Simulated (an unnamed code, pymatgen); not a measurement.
**Diffraction from Ca2Cu2Rh with vacancies on the Cu site 2**

Space group Immm (no. 71), a = 4.4909 Å, b = 5.0315 Å, c = 8.8664 Å.

```csv
site,atom,x,y,z
2a,Rh,0,0,0
4h,Cu,1/2,0.2519,0
4j,Ca,1/2,0,0.6923
```

The structure is made up (other elements in a known structure type) and was relaxed with DFT (PBE) in that symmetry; it need not be stable.

The pattern is calculated, not measured: kinematic powder X-ray diffraction, neutral independent atoms without anomalous dispersion, Lorentz-polarisation factor of an unpolarised beam without monochromator (pymatgen; isotropic B of 1.02 Å² (Rh), 1.05 Å² (Cu) and 1.21 Å² (Ca)).

Radiation: Co Kα (mean) X-rays, λ = 1.79026 Å; lines of intensity 0.1 or more. Sites are counted in the order of the table. The series: vacancies on the Cu site 2. At x = 0.3 the mixed sites hold 0.7 Cu (multiplicity 4), and the other members scale with x.

The cell is held, so positions stay and only intensities move (strongest line of each pattern = 100).

| 2θ (°) | hkl | x = 0 | 0.02 | 0.15 | 0.3 |
| --- | --- | --- | --- | --- | --- |
| 23.30 | 002 | 87.9 | 87.0 | 80.5 | 65.0 |
| 23.61 | 011 | 28.8 | 29.4 | 33.9 | 36.5 |
| 25.82 | 101 | <0.1 | <0.1 | 1.9 | 8.5 |
| 30.99 | 110 | 1.3 | 1.3 | 1.4 | 1.5 |
| 39.13 | 112 | 80.3 | 81.9 | 93.8 | 100.0 |
| 41.13 | 013 | 38.0 | 38.8 | 44.6 | 47.8 |
| 41.69 | 020 | 1.5 | 1.7 | 3.4 | 6.1 |
| 42.52 | 103 | 12.4 | 12.0 | 9.4 | 5.8 |
| 46.99 | 200 | 42.6 | 42.8 | 43.8 | 40.7 |
| 47.64 | 004 | 24.7 | 24.7 | 24.4 | 21.7 |
| 48.30 | 022 | 6.5 | 6.2 | 4.6 | 2.5 |
| 49.69 | 121 | 100.0 | 100.0 | 100.0 | 90.1 |
| 53.09 | 202 | 18.2 | 18.0 | 16.7 | 13.6 |
| 53.24 | 211 | 6.1 | 6.3 | 7.2 | 7.8 |
| 57.92 | 114 | 7.9 | 8.0 | 9.2 | 9.7 |
| 61.06 | 123 | 20.4 | 20.1 | 18.5 | 14.8 |
| 64.19 | 213 | 17.8 | 18.2 | 20.9 | 22.5 |
| 64.60 | 220 | 0.7 | 0.8 | 1.6 | 2.9 |
| 64.72 | 015 | 0.2 | 0.2 | 0.3 | 0.3 |

Among lines that reach an intensity of 2 and stay in both lists, at x = 0.3 020 rises most in proportion (1.5 to 6.1) and 022 falls most (6.5 to 2.5). Each list is scaled to its own strongest line, so a change of that line moves all others; ratios of lines are what counts.

The same ends with neutrons of λ = 2.41 Å (isotropic B of 0.22 Å² (Rh), 0.26 Å² (Cu) and 0.25 Å² (Ca)), 2θ from 10° to 90°, the lines of either list (24 at most); a dash means under 0.1:

```csv
2θ (°),hkl,x = 0,0.3
31.55,002,31.8,22.0
31.97,011,1.7,2.7
35.01,101,9.9,1.0
42.16,110,2.0,3.2
53.59,112,41.5,62.4
56.44,013,21.9,33.4
57.24,020,-,1.7
58.43,103,33.6,27.9
64.91,200,42.3,46.2
65.86,004,22.1,21.1
66.83,022,23.6,18.6
68.89,121,100.0,100.0
73.96,202,15.3,10.6
74.19,211,0.8,1.3
81.36,114,3.3,4.8
86.29,123,21.2,13.3
```

Measured cost of this study's runs, whether or not they are used above (Ca2Cu2Rh), all on 4 threads of Arm Neoverse V2, shared host:

| program | run | level | atoms | k-mesh | cutoff | runs | wall time |
| --- | --- | --- | --- | --- | --- | --- | --- |
| pymatgen | X-ray powder pattern | – | – | – | – | 2 | 1.1 s each |
| pymatgen | neutron powder pattern | – | – | – | – | 1 | 1.1 s |
| unnamed code | cell relaxation | PBE, spin-polarised | 5 | 8×8×8 | 420 eV | 1 | 82 s |

[Logs are printed without paths, hosts, clocks, repeated set-up lines and the standing remarks that a program may print on its own settings, such as how far it seeks lower states.]

[A formula made up here can match a known compound.]
